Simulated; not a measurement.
# Band extrema and thermoelectric coefficients of In7GaAs8 (alloy, x = 0.125, one random ordering in a cell of 16 atoms, cell built by hand)

Wanted: the gap, valleys, effective masses and constant-relaxation-time transport of In7GaAs8 (alloy, x = 0.125, one random ordering in a cell of 16 atoms, cell built by hand).

Program: an electronic-structure code. Level of theory: DFT r2SCAN, scalar-relativistic, plane waves, PAW; PAW set soft_1. Results are calculated unless marked as measured.

The structure was built from a prototype and need not be the compound's stable phase.

## (1) The structure

It takes space group F-43m (No. 216, cubic). The conventional cell has a = 12.015 Å, b = 12.015 Å, c = 12.015 Å, α = 90.00°, β = 90.00°, γ = 90.00°. Nearest to In lie 4 As at 2.60 Å. Nearest to Ga lie 4 As at 2.60 Å. Nearest to As lie 3 In at 2.60 Å and 1 Ga at 2.60 Å. Nearest to As lie 4 In at 2.60 Å. Farther neighbours are not listed.

As a file:

```cif
data_structure
_symmetry_space_group_name_H-M 'P 1'
_symmetry_Int_Tables_number 1
_cell_length_a 8.4957
_cell_length_b 8.4957
_cell_length_c 8.4957
_cell_angle_alpha 60.000
_cell_angle_beta 60.000
_cell_angle_gamma 60.000
_cell_volume 433.59
loop_
_atom_site_label
_atom_site_type_symbol
_atom_site_fract_x
_atom_site_fract_y
_atom_site_fract_z
_atom_site_occupancy
In1 In 0.75000 0.25000 0.25000 1
In2 In 0.75000 0.75000 0.25000 1
In3 In 0.25000 0.75000 0.25000 1
In4 In 0.25000 0.25000 0.25000 1
Ga5 Ga 0.75000 0.75000 0.75000 1
In6 In 0.75000 0.25000 0.75000 1
In7 In 0.25000 0.25000 0.75000 1
In8 In 0.25000 0.75000 0.75000 1
As9 As 0.62500 0.62500 0.12500 1
As10 As 0.62500 0.12500 0.12500 1
As11 As 0.12500 0.12500 0.12500 1
As12 As 0.12500 0.62500 0.12500 1
As13 As 0.62500 0.12500 0.62500 1
As14 As 0.62500 0.62500 0.62500 1
As15 As 0.12500 0.62500 0.62500 1
As16 As 0.12500 0.12500 0.62500 1
```

## (2) A first look on a coarse mesh

A coarse mesh with broad smearing shows cheaply whether there is a gap and how far the cell is from rest. The later settings follow from it.

input.yaml

```yaml
crystal:
  lattice:
    - [0.0, 6.007375, 6.007375]
    - [6.007375, 0.0, 6.007375]
    - [6.007375, 6.007375, 0.0]
  atoms:
    - { symbol: In, position: [0.75, 0.25, 0.25] }
    - { symbol: In, position: [0.75, 0.75, 0.25] }
    - { symbol: In, position: [0.25, 0.75, 0.25] }
    - { symbol: In, position: [0.25, 0.25, 0.25] }
    - { symbol: Ga, position: [0.75, 0.75, 0.75] }
    - { symbol: In, position: [0.75, 0.25, 0.75] }
    - { symbol: In, position: [0.25, 0.25, 0.75] }
    - { symbol: In, position: [0.25, 0.75, 0.75] }
    - { symbol: As, position: [0.625, 0.625, 0.125] }
    - { symbol: As, position: [0.625, 0.125, 0.125] }
    - { symbol: As, position: [0.125, 0.125, 0.125] }
    - { symbol: As, position: [0.125, 0.625, 0.125] }
    - { symbol: As, position: [0.625, 0.125, 0.625] }
    - { symbol: As, position: [0.625, 0.625, 0.625] }
    - { symbol: As, position: [0.125, 0.625, 0.625] }
    - { symbol: As, position: [0.125, 0.125, 0.625] }
kpoints:
  mp_grid: { grid: [4, 4, 4] }
hamiltonian:
  xc: r2scan
  pseudopotentials: { kind: paw, paw: { folder: soft_1 } }
scf:
  occupations: { method: gaussian, width: 0.1 }
output:
  forces: true
  stress: true
  eigenvalues: true
```

The run is started by

```
> dft run input.yaml --threads 4 --pin off --max-ram 10240MiB --backend cpu --events-out ev --progress --plain --runs-dir out
```

Numbers of over 12 decimals in the logs are rounded to 6 here.

The log of the run:

```text
Engine: dft, x86_64-unknown-linux-gnu
Pseudopotentials: kind: paw
Pseudopotential: In, paw, valence charge 13, recommended cutoff 500 eV (meta_gga), soft_1/In.paw
Pseudopotential: Ga, paw, valence charge 13, recommended cutoff 500 eV (meta_gga), soft_1/Ga.paw
Pseudopotential: As, paw, valence charge 15, recommended cutoff 500 eV (meta_gga), soft_1/As.paw
Functional definition: r2SCAN
  parameter k0 = 0.174
  parameter k1 = 0.065
  parameter a1 = 4.9479
  exchange = r2scan_x(k0 = k0, k1 = k1, a1 = a1)
  correlation = r2scan_c
Crystal: 16 atoms, lattice volume = 433.595 Å³
Basis set: ecut = 500 eV, 10969 PW (Γ), exchange–correlation on 256×256×256 points (64 copies of the dense FFT grid, shifted against one another)
Bands: 135, of which v1, the nominal top of the filled ones, is band 112 counted from 1 (111 counted from 0)
Symmetry: 24 space group operations
Space group: F-43m (ITA 216), of the structure as read, at distance tolerance 7.6e-5 Å
k-points: 8 of 64 (time reversal used)
Non-local potential: In, projectors of the file, l = 0: 2, l = 1: 2, l = 2: 2, l = 3: 1
Non-local potential: Ga, projectors of the file, l = 0: 2, l = 1: 2, l = 2: 3, l = 3: 1
Non-local potential: As, projectors of the file, l = 0: 2, l = 1: 2, l = 2: 3, l = 3: 1
PAW form: soft (Blöchl's): semilocal exchange-correlation on the pseudo side does not see the compensation charge
PAW frozen core: In, regenerated for the run's functional (the file was generated under x = pbe(κ = 0.804, μ = 0.219515), c = pbe(β = 0.066725))
PAW frozen core: Ga, regenerated for the run's functional (the file was generated under x = pbe(κ = 0.804, μ = 0.219515), c = pbe(β = 0.066725))
PAW frozen core: As, regenerated for the run's functional (the file was generated under x = pbe(κ = 0.804, μ = 0.219515), c = pbe(β = 0.066725))
PAW one-centre angular grid: In, 590 points (default); XC on 160 Gauss nodes
PAW one-centre angular grid: Ga, 590 points (default); XC on 160 Gauss nodes
PAW one-centre angular grid: As, 590 points (default); XC on 160 Gauss nodes
Initial density: superposition of atomic densities (chi_scale 0.1, normalization cell, long waves kept (reshape's long-wave potential 0.01 eV rms))
Initial wavefunctions: pseudopotential atomic-orbital guess
Functional: x = r2scan, c = r2scan; τ floored in thin density (d = 2e-4 eV/Å³)
iter 1 solved again at ethr=1.72e-3 eV; its pass at ethr=3.10e-3 eV (dr2=3.86e0 eV) is discarded
SCF iter   1: F=—  HF=-81995.949012 eV  |F-HF|=—  |Δ(HF+E_count)|=         —  Δρ=3.45e-2  dr2=3.86e0  dr2_τ=9.41e-2  ethr=1.72e-3  ⟨swp⟩=1.5  Hψ=5556  notcnv=0
preconditioner: auto → Resta (q_TF=auto, 2.444 Å⁻¹)  ε∞=3.1  [insulator: Δε(μ)=0.147 eV  Ē_g=14.778 eV  σ=0.100 eV  W_gap=0.67  n_scr=112 (ndim 8)  ℏωp=21.4 eV  f_vac=0.007  D(μ)=0.34/eV (n_scr^D=0)  ε∞_Penn≈3.1]
SCF iter   2: F=—  HF=-81996.002417 eV  |F-HF|=—  |Δ(HF+E_count)|=   5.34e-2  Δρ=1.98e-2  dr2=1.33e0  dr2_τ=8.92e-3  ethr=1.72e-3  ⟨swp⟩=2.6  Hψ=1295  notcnv=0
SCF iter   3: F=—  HF=-81996.052852 eV  |F-HF|=—  |Δ(HF+E_count)|=   5.04e-2  Δρ=2.57e-3  dr2=3.99e-2  dr2_τ=8.30e-4  ethr=5.95e-4  ⟨swp⟩=3.1  Hψ=2310  notcnv=0
SCF iter   4: F=—  HF=-81996.027471 eV  |F-HF|=—  |Δ(HF+E_count)|=   2.54e-2  Δρ=1.54e-3  dr2=1.01e-2  dr2_τ=1.02e-4  ethr=1.78e-5  ⟨swp⟩=2.2  Hψ=2021  notcnv=0
SCF iter   5: F=—  HF=-81996.031037 eV  |F-HF|=—  |Δ(HF+E_count)|=   3.57e-3  Δρ=3.87e-4  dr2=7.71e-4  dr2_τ=1.40e-5  ethr=4.50e-6  ⟨swp⟩=2.0  Hψ=1657  notcnv=0
SCF iter   6: F=—  HF=-81996.030497 eV  |F-HF|=—  |Δ(HF+E_count)|=   5.40e-4  Δρ=1.39e-4  dr2=8.51e-5  dr2_τ=2.70e-6  ethr=3.44e-7  ⟨swp⟩=2.0  Hψ=1977  notcnv=0
SCF iter   7: F=—  HF=-81996.030687 eV  |F-HF|=—  |Δ(HF+E_count)|=   1.90e-4  Δρ=5.51e-5  dr2=1.16e-5  dr2_τ=1.78e-7  ethr=3.80e-8  ⟨swp⟩=2.0  Hψ=1657  notcnv=0
SCF iter   8: F=—  HF=-81996.030697 eV  |F-HF|=—  |Δ(HF+E_count)|=   1.01e-5  Δρ=1.50e-5  dr2=9.21e-7  dr2_τ=2.09e-8  ethr=5.19e-9  ⟨swp⟩=2.0  Hψ=1977  notcnv=0
SCF iter   9: F=-81996.030697 eV  HF=-81996.030697 eV  |F-HF|=2.05e-8  |Δ(HF+E_count)|=   2.37e-8  Δρ=3.54e-6  dr2=5.84e-8  dr2_τ=8.93e-10  ethr=4.46e-11  ⟨swp⟩=4.9  Hψ=4747  notcnv=0
SCF 1 converged in 9 iterations: F = -81996.030697 eV  dr2 = 5.84e-8
  greatest PAW one-centre occupation: 0.999 electrons in one spin orbital (limit 2), on the As atom at site 12 (counted from 0), in its partial waves of l = 2
SCF converged after 9 iterations
Free energy (F): -81996.030697 eV
Harris-Foulkes:  -81996.030697 eV  (|F-HF|=2.05e-8)
Internal energy: -81996.029577 eV  (E = F + TS)
E sigma→0 (E₀):  -81996.030137 eV
Entropy (-TS):   -0.001120 eV (-0.070 meV/atom)
Fermi energy:    7.550084 eV
--- Per-component energies (eV) ---
  E_band       = -2696.029302
  E_kinetic    = 2426.487590
  E_local      = -28092.695086  (includes V_loc(G=0)·N_el)
  E_nonlocal   = -944.418475
  E_hartree    = 14304.234174
  E_xc         = -1507.593748
  E_vxc        = -1346.977752  (∫ρ·V_xc dr)
  E_paw        = -47857.735757  (= ΣΔE_a)
  E_vpaw       = -3428.579170  (= ΣTr[D̂ρ^β])
  E_aug_tail   = -0.000321  (compensation charges beyond the density's cutoff)
  E_vtau       = 81.669337  (kinetic-family band-sum trace: ∫τ·v_τ [+ j·A + Jᵃ·Aᵃ] dr)
  E_ewald      = -20318.754579
  E_core_change = -5.553373  (= ΣΔE_core)
  E_smearing   = -0.001120  (= −TS)
  E_closure    = 0.000000  (closes the sum)
  Σ components = -81996.030697   (vs F -81996.030697, Δ=0.00e0)
--- Forces (eV/Å), atoms counted from 1 ---
  atom   1  In    -0.07531919     0.00000000     0.00000000
  atom   2  In    -0.00000000     0.00000000     0.07531919
  atom   3  In    -0.00000000    -0.07531919     0.00000000
  atom   4  In    -0.00000000     0.00000000     0.00000000
  atom   5  Ga    -0.00000000     0.00000000     0.00000000
  atom   6  In    -0.00000000     0.07531919     0.00000000
  atom   7  In    -0.00000000     0.00000000    -0.07531919
  atom   8  In     0.07531919     0.00000000     0.00000000
  atom   9  As    -0.58987376    -0.58987376     0.58987376
  atom  10  As    -0.00051760     0.00051760     0.00051760
  atom  11  As    -0.00051760    -0.00051760    -0.00051760
  atom  12  As     0.00051760    -0.00051760     0.00051760
  atom  13  As    -0.58987376     0.58987376    -0.58987376
  atom  14  As     0.58987376     0.58987376     0.58987376
  atom  15  As     0.58987376    -0.58987376    -0.58987376
  atom  16  As     0.00051760     0.00051760    -0.00051760
  max |Σ_I F_I| component: 5.67e-16 eV/Å
--- Stress (GPa, compression-positive) ---
        1.757173       0.000000      -0.000000
       -0.000000       1.757173       0.000000
       -0.000000       0.000000       1.757173
  P = ⅓ Tr σ = 1.7572 GPa (17.572 kbar)
--- Band table (eV; the first three rows and the last of 8) ---
  k-point 0: bands = [... 108 lower, 6.4298, 7.4307, 7.4307, 7.4307, 7.6275, 8.4214, 8.8418, 8.8418, ... 19 higher]
  k-point 1: bands = [... 108 lower, 6.5162, 6.5162, 7.2314, 7.2314, 8.6488, 8.9629, 9.4335, 9.6082, ... 19 higher]
  k-point 2: bands = [... 108 lower, 6.8115, 6.8115, 6.8599, 6.8599, 8.8648, 9.1453, 9.8014, 10.0605, ... 19 higher]
  k-point 7: bands = [... 108 lower, 6.2607, 6.3002, 6.3041, 6.3096, 10.1523, 10.6794, 10.7303, 10.7315, ... 19 higher]
```

Elapsed: 53 s, on 4 threads of Intel Xeon at 2.50GHz (Skylake/Cascade Lake), shared host; peak memory 2.5 GiB; 3 min of CPU time.

Numbers from this step:

| Quantity | Value |
| --- | --- |
| free energy | -81996.0307 eV |
| energy at zero smearing | -81996.0301 eV |
| smearing term TS | 0.001120 eV |
| pressure | 1.757 GPa |
| energy per atom | -5124.7519 eV |
| volume per atom | 27.10 Å³/atom |
| VBM k | 0, 0, 0 |
| CBM k | 0, 0, 0 |
| gap on the ground-state mesh | 0.1968 eV |
| direct gap on the ground-state mesh | 0.1968 eV |

Force by atom:

```
atom  x (eV/Å)  y (eV/Å)  z (eV/Å)  size
 In1     -0.08      0.00      0.00  0.08
 In2      0.00      0.00      0.08  0.08
 In3      0.00     -0.08      0.00  0.08
 In4      0.00      0.00      0.00  0.00
 Ga5      0.00      0.00      0.00  0.00
 In6      0.00      0.08      0.00  0.08
 In7      0.00      0.00     -0.08  0.08
 In8      0.08      0.00      0.00  0.08
 As9     -0.59     -0.59      0.59  1.02
As10      0.00      0.00      0.00  0.00
As11      0.00      0.00      0.00  0.00
As12      0.00      0.00      0.00  0.00
As13     -0.59      0.59     -0.59  1.02
As14      0.59      0.59      0.59  1.02
As15      0.59     -0.59     -0.59  1.02
As16      0.00      0.00      0.00  0.00
```

The cell starts compressed (1.8 GPa), and the mesh shows a gap of 0.20 eV.

## (3) Relaxation

Band edges move by tens of meV for each per cent of volume, so cell and ions are relaxed before anything is read from the bands.

Edit input.yaml of step 2 so:

```diff
@@ -28,3 +28,3 @@
 scf:
-  occupations: { method: gaussian, width: 0.1 }
+  occupations: { method: gaussian, width: 0.01 }
 output:
@@ -33 +33,6 @@
   eigenvalues: true
+relax:
+  adjacent_minimum: "off"
+  f_tol: 0.005
+  max_steps: 80
+  cell: { stress_tol: 0.05 }
```

The log of the run:

```text
[...]
Crystal: 16 atoms, lattice volume = 433.595 Å³
Basis set: ecut = 500 eV, 10969 PW (Γ), exchange–correlation on 256×256×256 points (64 copies of the dense FFT grid, shifted against one another)
Bands: 135, of which v1, the nominal top of the filled ones, is band 112 counted from 1 (111 counted from 0)
Symmetry: 24 space group operations
[...]
k-points: 8 of 64 (time reversal used)
[...]
SCF iter   9: F=-81996.030418 eV  HF=-81996.030418 eV  |F-HF|=1.68e-8  |Δ(HF+E_count)|=   3.20e-8  Δρ=3.43e-6  dr2=5.57e-8  dr2_τ=8.48e-10  ethr=4.46e-11  ⟨swp⟩=3.2  Hψ=4240  notcnv=0
the search or the solves at the SCF's close seem to have found levels that the self-consistency loop had missed (the run counts 1). By its estimate they hold under 1e-12 electrons; where the run keeps them, the occupations were computed again with them
SCF 1 converged in 9 iterations: F = -81996.030418 eV  dr2 = 5.57e-8
[...]
relax step   1: F+E_penalty+E_count = -81996.03041804 eV  Δ(F+E_penalty+E_count) = +0.000e0 eV  max|allowed force component| = 5.900e-1 eV/Å  Δτ_max = 0.0000 Å  P = +1.749 GPa  Ω = 433.595 Å³  (9 SCF iters, dr2 threshold 1.00e-7 eV, accepted)
Crystal: 16 atoms, lattice volume = 453.137 Å³
Basis set: ecut = 500 eV, 11575 PW (Γ), exchange–correlation on 256×256×256 points (64 copies of the dense FFT grid, shifted against one another)
[...]
SCF iter   7: F=-81996.158355 eV  HF=-81996.158356 eV  |F-HF|=3.52e-7  |Δ(HF+E_count)|=   2.32e-6  Δρ=6.69e-6  dr2=5.89e-7  dr2_τ=1.94e-9  ethr=7.14e-10  ⟨swp⟩=5.5  Hψ=5659  notcnv=0
SCF 2 converged in 7 iterations: F = -81996.158355 eV  dr2 = 5.89e-7
[...]
relax step   2: F+E_penalty+E_count = -81996.15835544 eV  Δ(F+E_penalty+E_count) = -1.279e-1 eV  max|allowed force component| = 4.400e-1 eV/Å  Δτ_max = 0.1763 Å  P = -1.145 GPa  Ω = 453.137 Å³  energy of the carried Pulay correction = -1.644e-3 eV  (7 SCF iters, dr2 threshold 1.60e-6 eV, accepted)
Crystal: 16 atoms, lattice volume = 445.534 Å³
Basis set: ecut = 500 eV, 11311 PW (Γ), exchange–correlation on 256×256×256 points (64 copies of the dense FFT grid, shifted against one another)
[...]
SCF iter   7: F=-81996.299831 eV  HF=-81996.299831 eV  |F-HF|=1.20e-7  |Δ(HF+E_count)|=   1.46e-6  Δρ=7.21e-6  dr2=2.75e-7  dr2_τ=3.85e-9  ethr=7.14e-10  ⟨swp⟩=6.8  Hψ=4815  notcnv=0
SCF 3 converged in 7 iterations: F = -81996.299831 eV  dr2 = 2.75e-7
relax step   3: F+E_penalty+E_count = -81996.29983107 eV  Δ(F+E_penalty+E_count) = -1.415e-1 eV  max|allowed force component| = 4.928e-2 eV/Å  Δτ_max = 0.0776 Å  P = -0.213 GPa  Ω = 445.534 Å³  energy of the carried Pulay correction = -1.013e-3 eV  (7 SCF iters, dr2 threshold 1.60e-6 eV, accepted)
[...]
relax step   4: F+E_penalty+E_count = -81996.30276987 eV  Δ(F+E_penalty+E_count) = -2.939e-3 eV  max|allowed force component| = 1.282e-2 eV/Å  Δτ_max = 0.0068 Å  P = -0.016 GPa  Ω = 443.900 Å³  energy of the carried Pulay correction = -8.758e-4 eV  (6 SCF iters, dr2 threshold 1.52e-7 eV, accepted)
[...]
relax step   5: F+E_penalty+E_count = -81996.30287965 eV  Δ(F+E_penalty+E_count) = -1.098e-4 eV  max|allowed force component| = 4.245e-4 eV/Å  Δτ_max = 0.0014 Å  P = -0.001 GPa  Ω = 443.785 Å³  energy of the carried Pulay correction = -8.662e-4 eV  (6 SCF iters, dr2 threshold 1.03e-8 eV, accepted)
[...]
SCF iter   6: F=-81996.303843 eV  HF=-81996.303843 eV  |F-HF|=8.73e-11  |Δ(HF+E_count)|=   3.86e-9  Δρ=1.25e-7  dr2=5.98e-11  dr2_τ=4.41e-12  ethr=1.00e-12  ⟨swp⟩=4.5  Hψ=3487  notcnv=0
SCF 6 converged in 6 iterations: F = -81996.303843 eV  dr2 = 5.98e-11
relax step   6: F+E_penalty+E_count = -81996.30384285 eV  Δ(F+E_penalty+E_count) = -9.632e-4 eV  max|allowed force component| = 4.251e-4 eV/Å  Δτ_max = 0.0000 Å  P = +0.001 GPa  Ω = 443.785 Å³  stress off target by 9.39e-4 GPa  SCF on the basis re-selected at this cell (its energy is not comparable with the rows above)  (6 SCF iters)
basis re-selected at this cell: Δ(F+E_penalty+E_count) = -9.632e-4 eV, ΔP = +0.002 GPa vs the last step (what re-selecting the basis moved, of the pressure what is left beyond the Pulay correction that the steps carried, after the strain that the cell walked since its last selection, with what the two solves' SCF thresholds leave and, on support functions, any second-order correction that the steps lacked; it is no m [...]
SCF converged after 6 iterations
Free energy (F): -81996.303843 eV
[...]
Internal energy: -81996.303843 eV  (E = F + TS)
E sigma→0 (E₀):  -81996.303843 eV
Fermi energy:    7.160689 eV
[...]
--- Forces (eV/Å), atoms counted from 1 ---
  atom   1  In    -0.00042511     0.00000000     0.00000000
  atom   2  In    -0.00000000     0.00000000     0.00042511
  atom   3  In    -0.00000000    -0.00042511     0.00000000
  atom   4  In    -0.00000000     0.00000000     0.00000000
  atom   5  Ga     0.00000000     0.00000000     0.00000000
  atom   6  In    -0.00000000     0.00042511     0.00000000
  atom   7  In    -0.00000000     0.00000000    -0.00042511
  atom   8  In     0.00042511     0.00000000     0.00000000
  atom   9  As    -0.00022248    -0.00022248     0.00022248
  atom  10  As     0.00028239    -0.00028239    -0.00028239
  atom  11  As     0.00028239     0.00028239     0.00028239
  atom  12  As    -0.00028239     0.00028239    -0.00028239
  atom  13  As    -0.00022248     0.00022248    -0.00022248
  atom  14  As     0.00022248     0.00022248     0.00022248
  atom  15  As     0.00022248    -0.00022248    -0.00022248
  atom  16  As    -0.00028239    -0.00028239     0.00028239
  max |Σ_I F_I| component: 4.49e-16 eV/Å
--- Stress (GPa, compression-positive) ---
        0.000939      -0.000000      -0.000000
       -0.000000       0.000939      -0.000000
       -0.000000       0.000000       0.000939
  P = ⅓ Tr σ = 0.0009 GPa (0.009 kbar)
--- Band table (eV; the first three rows and the last of 8) ---
  k-point 0: bands = [... 108 lower, 6.2354, 7.1255, 7.1255, 7.1255, 7.1943, 8.2261, 8.4246, 8.4246, ... 19 higher]
  k-point 1: bands = [... 108 lower, 6.2642, 6.2642, 6.9440, 6.9440, 8.2703, 8.6186, 9.2125, 9.2214, ... 19 higher]
  k-point 2: bands = [... 108 lower, 6.5064, 6.5064, 6.6211, 6.6211, 8.4492, 8.8302, 9.5793, 9.5793, ... 19 higher]
  k-point 7: bands = [... 108 lower, 5.9770, 6.0343, 6.0702, 6.1058, 9.9321, 10.1589, 10.2068, 10.2817, ... 19 higher]
--- Relaxed structure (5 steps of the walk, 5 accepted, 1 SCFs on fresh bases) ---
  F+E_penalty+E_count = -81996.30384285 eV   max|allowed force component| = 4.251e-4 eV/Å   (the final SCF, on the basis selected at the relaxed cell)
  cell:  # Å, volume = 443.7850 Å³
    - [0, 6.054071, 6.054071]
    - [6.054071, 0, 6.054071]
    - [6.054071, 6.054071, 0]
  atoms:
    - { symbol: In, position: [0.749638, 0.250362, 0.250362] }
    - { symbol: In, position: [0.749638, 0.749638, 0.250362] }
    - { symbol: In, position: [0.250362, 0.749638, 0.250362] }
    - { symbol: In, position: [0.250000, 0.250000, 0.250000] }
    - { symbol: Ga, position: [0.75, 0.75, 0.75] }
    - { symbol: In, position: [0.749638, 0.250362, 0.749638] }
    - { symbol: In, position: [0.250362, 0.250362, 0.749638] }
    - { symbol: In, position: [0.250362, 0.749638, 0.749638] }
    - { symbol: As, position: [0.630067, 0.630067, 0.109798] }
    - { symbol: As, position: [0.624948, 0.125017, 0.125017] }
    - { symbol: As, position: [0.125017, 0.125017, 0.125017] }
    - { symbol: As, position: [0.125017, 0.624948, 0.125017] }
    - { symbol: As, position: [0.630067, 0.109798, 0.630067] }
    - { symbol: As, position: [0.630067, 0.630067, 0.630067] }
    - { symbol: As, position: [0.109798, 0.630067, 0.630067] }
    - { symbol: As, position: [0.125017, 0.125017, 0.624948] }
```

Elapsed: 4.9 min, on 4 threads; peak memory 2.6 GiB; 17 min of CPU time.

Step by step:

```
step  energy less that of the first step (eV)  largest force component (eV/Å)  pressure (GPa)  volume (Å³)
   1                                   0.0000                          0.5900            1.75       433.59
   2                                  -0.1279                          0.4400           -1.14       453.14
   3                                  -0.2694                          0.0493           -0.21       445.53
   4                                  -0.2724                          0.0128           -0.02       443.90
   5                                  -0.2725                          0.0004            0.00       443.78
  6*                                  -0.2734                          0.0004            0.00       443.78
```

Relaxation steps marked * repeat the geometry before them on a plane-wave basis chosen anew for their cell, so energy and pressure can jump there.

Forces are held to the 24 operations that the run works with; a distortion that breaks them can't arise in this run.

```
conventional cell, symmetrised  before   after  change
                         a (Å)  12.015  12.108  +0.8 %
                         b (Å)  12.015  12.108  +0.8 %
                         c (Å)  12.015  12.108  +0.8 %
              volume (Å³/atom)   27.10   27.74  +2.4 %
```

The atoms that moved most (Å, as changes of fractional coordinates times the final cell):

```
atom      dx      dy      dz  length
As13  -0.061   0.061  -0.061   0.106
As15   0.061  -0.061  -0.061   0.106
 As9  -0.061  -0.061   0.061   0.106
As14   0.061   0.061   0.061   0.106
```

This step gave:

- free energy: -81996.3038 eV
- pressure: 9.39e-4 GPa
- energy per atom: -5124.7690 eV
- volume per atom: 27.74 Å³/atom
- gap on the ground-state mesh: 0.06877 eV
- direct gap on the ground-state mesh: 0.06877 eV

The relaxation ends with a largest force component of 4.2e-4 eV/Å and a pressure of 0.00 GPa.

(Continued in part 2 of 3.)

[Launcher and loader lines and one remark on files are left out of these logs.]

[Logs are printed without paths, hosts, clocks, repeated set-up lines and the standing remarks that a program may print on its own settings, such as how far it seeks lower states.]

[Hosts, paths, dates, database ids (printed as entryN), source tags and the programs' standing remarks are cut or masked in the printed files.]
